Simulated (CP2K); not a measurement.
# Core excitations of 2-carboxyfuran

Wanted: line positions and strengths at the O K edge of 2-carboxyfuran.

Method: linear-response TDDFT with core-valence separation, all-electron GAPW, in CP2K 2026.2.

**1. The starting structure**

Bond lengths: O1–C2 1.222 Å, C2–O3 1.354 Å, C2–C4 1.438 Å, C4–C5 1.384 Å, C5–C6 1.416 Å, C6–C7 1.374 Å, C4–O8 1.371 Å, C7–O8 1.357 Å, O3–H9 0.979 Å, C5–H10 1.082 Å, C6–H11 1.081 Å, C7–H12 1.081 Å. Angles: O1–C2–O3 119.7°, O1–C2–C4 128.8°, O3–C2–C4 111.5°, C2–O3–H9 102.5°, C2–C4–C5 132.4°, C2–C4–O8 118.5°, C5–C4–O8 109.0°, C4–C5–C6 106.9°, C4–C5–H10 125.5°, C6–C5–H10 127.6°, C5–C6–C7 106.1°, C5–C6–H11 127.7°, C7–C6–H11 126.2°, C6–C7–O8 110.5°.

**2. Geometry**

The start structure is a rough guess, built from the bonding pattern.

run.inp reads:

```
&GLOBAL
  PROJECT mol
  RUN_TYPE GEO_OPT
  PRINT_LEVEL LOW
  PREFERRED_DIAG_LIBRARY SCALAPACK
&END GLOBAL
&MOTION
  &GEO_OPT
    OPTIMIZER BFGS
    MAX_ITER 60
    MAX_FORCE 6.0E-4
    MAX_DR 6.0E-3
    RMS_DR 3.0E-3
  &END GEO_OPT
&END MOTION
&FORCE_EVAL
  &DFT
    BASIS_SET_FILE_NAME BASIS_MOLOPT_UZH
    POTENTIAL_FILE_NAME POTENTIAL_UZH
    CHARGE 0
    &MGRID
      CUTOFF 320
      REL_CUTOFF 40
    &END MGRID
    &SCF
      EPS_SCF 1.0E-6
      MAX_SCF 60
    &END SCF
    &XC
      &XC_FUNCTIONAL PBE
      &END XC_FUNCTIONAL
    &END XC
  &END DFT
  &SUBSYS
    &CELL
      ABC 14 14 14
      PERIODIC XYZ
    &END CELL
    &TOPOLOGY
      &CENTER_COORDINATES
      &END CENTER_COORDINATES
    &END TOPOLOGY
    &COORD
      O     2.274600   -0.711200    1.382600
      C     1.697500   -0.245400    0.410800
      O     2.417000    0.213800   -0.640900
      C     0.284700   -0.096100    0.188500
      C    -0.445700    0.415000   -0.870800
      C    -1.813000    0.300400   -0.522000
      C    -1.840000   -0.272400    0.726600
      O    -0.579400   -0.516300    1.165800
      H     3.339400    0.051500   -0.354600
      H    -0.029700    0.820300   -1.783200
      H    -2.672100    0.597800   -1.107000
      H    -2.633200   -0.557300    1.404200
    &END COORD
    &KIND O
      BASIS_SET TZV2P-MOLOPT-PBE-GTH-q6
      POTENTIAL GTH-PBE-q6
    &END KIND
    &KIND C
      BASIS_SET TZV2P-MOLOPT-PBE-GTH-q4
      POTENTIAL GTH-PBE-q4
    &END KIND
    &KIND H
      BASIS_SET TZV2P-MOLOPT-PBE-GTH-q1
      POTENTIAL GTH-PBE-q1
    &END KIND
  &END SUBSYS
&END FORCE_EVAL
```

The run is started by

```
> OMP_NUM_THREADS=2 cp2k.psmp -i run.inp -o run.out
```

Numbers of over 12 decimals in the logs are rounded to 6 here.

The log of the run:

```text
 [... set-up and first SCF ...]
    19 DIIS/Diag.  0.11E-05    2.5     0.00000084       -78.8725583167 -2.91E-12
  *** SCF run converged in    19 steps ***
  Electronic density on regular grids:        -42.0000000015       -0.0000000015
  Core density on regular grids:               41.9999999977       -0.0000000023
  Total charge density on r-space grids:       -0.0000000038
  Total charge density g-space grids:          -0.0000000038
  Overlap energy of the core charge distribution:               2.44637e-06
[...]
Total charge density on r-space grids:        0.0000000431
  Total charge density g-space grids:           0.0000000431
  Overlap energy of the core charge distribution:               2.41114e-06
  Self energy of the core charge distribution:               -196.908799
  Core Hamiltonian energy:                                     58.330747
  Hartree energy:                                              80.294477
  Exchange-correlation energy:                                -20.591249
  Total energy:                                               -78.874822
 ENERGY| Total FORCE_EVAL ( QS ) energy [hartree]            -78.874822
```

It took 14 min on 2 threads of Arm Neoverse N1, shared host; peak memory 1.5 GiB.

The optimisation converged. Bond lengths (Å): O1–C2 1.220, C2–O3 1.373, C2–C4 1.459, C4–C5 1.376, C4–O8 1.378, C5–C6 1.423, C6–C7 1.372, C7–O8 1.365, O–H 0.979, C–H 1.083.

**3. O K edge, PBEh(45%), aug-cc-pVDZ**

One atom of each bonding pattern is excited: O1 (bonded to C), O3 (bonded to C and H) and O8 (bonded to 2 C).

run.inp reads:

```
&GLOBAL
  PROJECT mol
  RUN_TYPE ENERGY
  PRINT_LEVEL LOW
  PREFERRED_DIAG_LIBRARY SCALAPACK
&END GLOBAL
&FORCE_EVAL
  &DFT
    BASIS_SET_FILE_NAME EMSL_BASIS_SETS
    POTENTIAL_FILE_NAME POTENTIAL
    AUTO_BASIS RI_XAS MEDIUM
    CHARGE 0
    &MGRID
      CUTOFF 300
      REL_CUTOFF 50
      NGRIDS 5
    &END MGRID
    &QS
      METHOD GAPW
    &END QS
    &POISSON
      PERIODIC NONE
      PSOLVER WAVELET
    &END POISSON
    &SCF
      SCF_GUESS ATOMIC
      EPS_SCF 1.0E-07
      MAX_SCF 60
    &END SCF
    &XC
      &XC_FUNCTIONAL
        &HYB_GGA_XC_PBEH
          _BETA 0.45
        &END HYB_GGA_XC_PBEH
      &END XC_FUNCTIONAL
      &HF
        FRACTION 0.45
        &MEMORY
          MAX_MEMORY 4800
        &END MEMORY
      &END HF
    &END XC
    &XAS_TDP
      &DONOR_STATES
        DEFINE_EXCITED BY_INDEX
        ATOM_LIST 1 3 8
        STATE_TYPES 1s 1s 1s
        N_SEARCH 8
        LOCALIZE
      &END DONOR_STATES
      TAMM_DANCOFF T
      N_EXCITED 30
      GRID O 150 200
      &KERNEL
        RI_REGION 3
        &XC_FUNCTIONAL
          &HYB_GGA_XC_PBEH
            _BETA 0.45
          &END HYB_GGA_XC_PBEH
        &END XC_FUNCTIONAL
        &EXACT_EXCHANGE
          FRACTION 0.45
        &END EXACT_EXCHANGE
      &END KERNEL
    &END XAS_TDP
    &LOCALIZE
    &END LOCALIZE
  &END DFT
  &SUBSYS
    &CELL
      ABC 15 15 15
      PERIODIC NONE
    &END CELL
    &TOPOLOGY
      &CENTER_COORDINATES
      &END CENTER_COORDINATES
    &END TOPOLOGY
    &COORD
      O     2.250604   -0.720941    1.379978
      C     1.714581   -0.236161    0.396987
      O     2.427639    0.254635   -0.668884
      C     0.279727   -0.092960    0.174187
      C    -0.460886    0.416671   -0.867367
      C    -1.827888    0.283408   -0.495225
      C    -1.828004   -0.298140    0.747180
      O    -0.554596   -0.536833    1.176633
      H     3.365734    0.119733   -0.422887
      H    -0.054802    0.829961   -1.783457
      H    -2.699343    0.578378   -1.068593
      H    -2.612766   -0.597750    1.431447
    &END COORD
    &KIND O
      BASIS_SET aug-cc-pVDZ
      POTENTIAL ALL
    &END KIND
    &KIND C
      BASIS_SET aug-cc-pVDZ
      POTENTIAL ALL
    &END KIND
    &KIND H
      BASIS_SET aug-cc-pVDZ
      POTENTIAL ALL
    &END KIND
  &END SUBSYS
&END FORCE_EVAL
```

The log of the run:

```text
[banner, memory and clock lines left out]
 [... set-up lines ...]
 [... banner ...]
 TOTAL NUMBERS AND MAXIMUM NUMBERS
  Total number of            - Atomic kinds:                                   3
                             - Atoms:                                         12
                             - Shell sets:                                    84
                             - Shells:                                        92
                             - Primitive Cartesian functions:                164
                             - Cartesian basis functions:                    236
                             - Spherical basis functions:                    220
  Maximum angular momentum of the orbital basis functions:                     2
 SCF PARAMETERS         Density guess:                                    ATOMIC
                        max_scf:                                              60
                        max_scf_history:                                       0
                        max_diis:                                              4
                        eps_scf:                                        1.00E-07
                        eps_scf_history:                                0.00E+00
                        eps_diis:                                       1.00E-01
                        eps_eigval:                                     1.00E-05
                        level_shift [a.u.]:                             0.000000
                        Mixing method:                           DIRECT_P_MIXING
                        No outer SCF
 Extrapolation method: initial_guess
 Number of electrons:                                                         58
 Number of occupied orbitals:                                                 29
 Number of molecular orbitals:                                                29
 Number of orbital functions:                                                220
 Number of independent orbital functions:                                    220
 SCF WAVEFUNCTION OPTIMIZATION
  Step     Update method      Time    Convergence         Total energy    Change
     1 P_Mix/Diag. 0.40E+00   35.0     1.47896996      -420.5271135978 -4.21E+02
     2 P_Mix/Diag. 0.40E+00    7.2     1.08278576      -419.3339479343  1.19E+00
     3 P_Mix/Diag. 0.40E+00    7.3     0.67160077      -418.7848435053  5.49E-01
     4 P_Mix/Diag. 0.40E+00    7.2     0.42573872      -418.5185585594  2.66E-01
     5 P_Mix/Diag. 0.40E+00    7.2     0.26841820      -418.3822973321  1.36E-01
     6 P_Mix/Diag. 0.40E+00    7.1     0.16893771      -418.3092859219  7.30E-02
     7 P_Mix/Diag. 0.40E+00    7.0     0.10593936      -418.2687436882  4.05E-02
     8 P_Mix/Diag. 0.40E+00    7.1     0.06617774      -418.2456437038  2.31E-02
     9 DIIS/Diag.  0.14E-02    7.1     0.04285100      -418.2322469153  1.34E-02
    10 DIIS/Diag.  0.19E-03    7.1     0.00016916      -418.2128744068  1.94E-02
    11 DIIS/Diag.  0.12E-03    7.1     0.00072472      -418.2128744611 -5.43E-08
    12 DIIS/Diag.  0.69E-04    7.1     0.00031128      -418.2128745013 -4.02E-08
    13 DIIS/Diag.  0.22E-04    7.1     0.00001641      -418.2128745123 -1.10E-08
    14 DIIS/Diag.  0.11E-04    7.1     0.00000762      -418.2128745125 -1.89E-10
    15 DIIS/Diag.  0.46E-05    7.1     0.00000710      -418.2128745126 -6.32E-11
    16 DIIS/Diag.  0.57E-06    7.1     0.00000052      -418.2128745126 -1.76E-11
    17 DIIS/Diag.  0.59E-06    7.1     0.00000046      -418.2128745126 -8.53E-13
    18 DIIS/Diag.  0.29E-06    7.1     0.00000012      -418.2128745126 -5.68E-14
    19 DIIS/Diag.  0.12E-06    7.2     0.00000013      -418.2128745126 -2.84E-13
    20 DIIS/Diag.  0.49E-07    7.1     0.00000007      -418.2128745126  5.12E-13
  *** SCF run converged in    20 steps ***
  Electronic density on regular grids:        -43.1573196923       14.8426803077
  Core density on regular grids:               58.0000000000       -0.0000000000
  Hard and soft densities (Lebedev):         -295.4932542270     -280.6505730665
  Total Rho_soft + Rho1_hard - Rho1_soft      -58.0000008527
  Total charge density (r-space):              -0.0000008527
  Total Rho_soft + Rho0_soft (g-space):        -0.0000009522
  Overlap energy of the core charge distribution:               9.57078e-06
  Self energy of the core charge distribution:               -369.935990
  Core Hamiltonian energy:                                    -54.369463
  Hartree energy:                                             125.137906
  Exchange-correlation energy:                                -12.593610
  Hartree-Fock Exchange energy:                               -23.378376
  GAPW| Exc from hard and soft atomic rho1:                   -17.913618
  GAPW| local Eh = 1 center integrals:                        -65.159734
  Total energy:                                              -418.212875
  !===========================================================================!
  !                              XAS TDP                                      !
  !    Starting TDDFPT driven X-rays absorption spectroscopy calculations     !
  !===========================================================================!
  # Create and initialize the XAS_TDP environment
 LOCALIZE| The spread relative to a set of orbitals is computed
 LOCALIZE| Orbitals to be localized: Those with index between          1 and        8
 LOCALIZE| Spread defined by the Berry phase operator
 LOCALIZE| Optimal unitary transformation generated by Jacobi algorithm
  XAS_TDP| Reference calculation: Restricted Closed-Shell Kohn-Sham
  XAS_TDP| Tamm-Dancoff Approximation (TDA): On
  XAS_TDP| Transition Dipole Representation: VELOCITY
  XAS_TDP| EPS_PGF_XAS: 1.0E-05 (= EPS_PGF_ORB)
  XAS_TDP| EPS_FILTER: 1.0E-10
  XAS_TDP| Radial Grid(s) Info: Kind,  na,  nr
                                   O, 150, 200
  XAS_TDP| RI Region's Radius:  3.00 Ang
  XAS_TDP| XC Kernel Functional(s) used for the kernel:
 [... set-up lines ...]
  XAS_TDP| Exact Exchange Kernel: Yes
  EXACT_EXCHANGE| Scale: 0.450
  EXACT_EXCHANGE| Potential : Coulomb
  EXACT_EXCHANGE| EPS_SCREENING: 1.0E-08
  XAS_TDP| Overlap matrix occupation:  1.00
  # Localizing core orbitals for better identification
    Spread Functional     sum_in -w_i ln(|z_in|^2)    sum_in w_i(1-|z_in|^2)
                          sum_in w_i(1-|z_in|^2)/n
    Initial Spread (Berry) :                 0.6709205597        0.6704216471
                                             0.0838027059
    Localization by iterative Jacobi rotation
    Localization  for spin   1 converged in      2 iterations
    Spread Functional     sum_in -w_i ln(|z_in|^2)    sum_in w_i(1-|z_in|^2)
                          sum_in w_i(1-|z_in|^2)/n
    Total Spread (Berry) :                   0.6526648948        0.6521980721
                                             0.0815247590
  # Diagonalize localized MOs wrt the KS matrix in the subspace of each excited
    atom for better donor state identification.
  # Assign the relevant subset of the    8  lowest energy MOs to excited atoms
                    Associated    Associated        Distance to   MO spread (Ang^2)
  Spin  MO index    atom index     atom kind    MO center (Ang)   -w_i ln(|z_ij|^2)
     1         1             8             O          1.194E-04           1.498E-02
     1         2             3             O          1.150E-04           1.498E-02
     1         3             1             O          1.331E-04           1.498E-02
  # Integrating the xc kernel on the atomic grids ...
      Excited atom, natoms in RI_REGION:
                 1                    6
                 3                    7
                 8                    8
  # Computing the RI 3-center Coulomb integrals ...
  # Computing the RI 3-center Exchange integrals for batch    1(/   2) of 2 atoms of kind: O
  # Start of calculations for donor state of type 1s for atom   3 of kind O
    The following localized MO(s) have been associated with the donor state(s)
    based on the overlap with the components of a minimal STO basis:
                                             Spin   MO index     overlap(sum)
                                                1          2          0.99636
    The next best overlap for spin 1 is 0.00000 for MO with index    1
    Mulliken population analysis retricted to the associated MO(s) yields:
                                                  Spin  MO index     charge
                                                     1         2      0.997
    Calculations done:
    First singlet XAS excitation energy (eV):                530.215191
  # Start of calculations for donor state of type 1s for atom   8 of kind O
    The following localized MO(s) have been associated with the donor state(s)
    based on the overlap with the components of a minimal STO basis:
                                             Spin   MO index     overlap(sum)
                                                1          1          0.99516
    The next best overlap for spin 1 is 0.00000 for MO with index    1
    Mulliken population analysis retricted to the associated MO(s) yields:
                                                  Spin  MO index     charge
                                                     1         1      0.995
    Calculations done:
    First singlet XAS excitation energy (eV):                530.150628
  # Computing the RI 3-center Exchange integrals for batch    2(/   2) of 1 atoms of kind: O
  # Start of calculations for donor state of type 1s for atom   1 of kind O
    The following localized MO(s) have been associated with the donor state(s)
    based on the overlap with the components of a minimal STO basis:
                                             Spin   MO index     overlap(sum)
                                                1          3          0.99555
    The next best overlap for spin 1 is 0.00000 for MO with index    1
    Mulliken population analysis retricted to the associated MO(s) yields:
                                                  Spin  MO index     charge
                                                     1         3      0.996
    Calculations done:
    First singlet XAS excitation energy (eV):                527.045100
  !===========================================================================!
  !     End of TDDFPT driven X-rays absorption spectroscopy calculations      !
  !===========================================================================!
 ENERGY| Total FORCE_EVAL ( QS ) energy [hartree]           -418.212875
```

Run time: 3.3 min. Hardware: 2 threads; peak memory 2.9 GiB.

220 basis functions. The leading line of an atom is its first one with 35 % of the strongest within 2.5 eV of its lowest line over the strength cut. The first lines with a strength over 0.0015, states within 0.01 eV together:

| atom | energy (eV) | states | strength, one atom |
| --- | --- | --- | --- |
| O1 (bonded to C) | 527.04 | 1 | 0.0352 |
|  | 531.17 | 1 | 0.0028 |
|  | 532.04 | 1 | 0.0020 |
|  | 532.14 | 1 | 0.0033 |
|  | 532.80 | 1 | 0.0016 |
|  | 533.71 | 1 | 0.0027 |
|  | 534.05 | 1 | 0.0038 |
| O3 (bonded to C and H) | 530.22 | 1 | 0.0114 |
|  | 531.43 | 1 | 0.0199 |
|  | 533.26 | 1 | 0.0062 |
|  | 533.95 | 2 | 0.0061 |
|  | 534.07 | 1 | 0.0035 |
|  | 534.15 | 1 | 0.0099 |
|  | 534.49 | 1 | 0.0059 |
| O8 (bonded to 2 C) | 530.15 | 1 | 0.0251 |
|  | 533.84 | 1 | 0.0024 |
|  | 533.87 | 1 | 0.0029 |
|  | 534.36 | 1 | 0.0072 |
|  | 534.57 | 1 | 0.0146 |
|  | 534.76 | 1 | 0.0030 |
|  | 535.03 | 1 | 0.0342 |

On this uncorrected scale the thresholds (GW2X ionisation energy less its shift, from the run below) lie at O1 533.0, O3 534.5 and O8 535.5 eV; lines above them are discretised continuum.

Broadened with Gaussians of full width 0.5 eV, alike atoms added (oscillator strength per eV; rows of zeros left out):

| E (eV) | sum | O1 | O3 | O8 |
| --- | --- | --- | --- | --- |
| 526.50 | 0.003 | 0.003 | 0.000 | 0.000 |
| 526.75 | 0.025 | 0.025 | 0.000 | 0.000 |
| 527.00 | 0.064 | 0.064 | 0.000 | 0.000 |
| 527.25 | 0.041 | 0.041 | 0.000 | 0.000 |
| 527.50 | 0.007 | 0.007 | 0.000 | 0.000 |
| 529.50 | 0.001 | 0.000 | 0.000 | 0.000 |
| 529.75 | 0.010 | 0.000 | 0.002 | 0.008 |
| 530.00 | 0.049 | 0.000 | 0.013 | 0.037 |
| 530.25 | 0.063 | 0.000 | 0.021 | 0.042 |
| 530.50 | 0.021 | 0.000 | 0.009 | 0.012 |
| 530.75 | 0.003 | 0.001 | 0.001 | 0.001 |
| 531.00 | 0.009 | 0.004 | 0.005 | 0.000 |
| 531.25 | 0.031 | 0.005 | 0.026 | 0.000 |
| 531.50 | 0.037 | 0.002 | 0.035 | 0.000 |
| 531.75 | 0.015 | 0.003 | 0.012 | 0.000 |
| 532.00 | 0.010 | 0.009 | 0.001 | 0.000 |
| 532.25 | 0.009 | 0.009 | 0.000 | 0.000 |
| 532.50 | 0.005 | 0.005 | 0.000 | 0.000 |
| 532.75 | 0.005 | 0.005 | 0.001 | 0.000 |
| 533.00 | 0.008 | 0.003 | 0.005 | 0.000 |
| 533.25 | 0.015 | 0.003 | 0.012 | 0.000 |
| 533.50 | 0.017 | 0.007 | 0.008 | 0.003 |
| 533.75 | 0.033 | 0.010 | 0.013 | 0.009 |
| 534.00 | 0.057 | 0.012 | 0.033 | 0.012 |
| 534.25 | 0.070 | 0.010 | 0.037 | 0.023 |
| 534.50 | 0.091 | 0.011 | 0.038 | 0.043 |
| 534.75 | 0.095 | 0.010 | 0.030 | 0.055 |
| 535.00 | 0.095 | 0.006 | 0.018 | 0.071 |
| 535.25 | 0.062 | 0.004 | 0.017 | 0.041 |
| 535.50 | 0.043 | 0.011 | 0.017 | 0.015 |
| 535.75 | 0.048 | 0.021 | 0.015 | 0.012 |
| 536.00 | 0.036 | 0.015 | 0.007 | 0.014 |
| 536.25 | 0.024 | 0.007 | 0.006 | 0.012 |
| 536.50 | 0.023 | 0.007 | 0.006 | 0.010 |
| 536.75 | 0.024 | 0.009 | 0.005 | 0.009 |
| 537.00 | 0.017 | 0.006 | 0.005 | 0.006 |

(Part 1 of 3 ends here.)

[Banner, clock and machine lines of the logs are left out without a mark of their own.]

[Logs are printed without paths, hosts, clocks, repeated set-up lines and the standing remarks that a program may print on its own settings, such as how far it seeks lower states.]

[Hosts, paths, dates, database ids (printed as entryN), source tags and the programs' standing remarks are cut or masked in the printed files.]
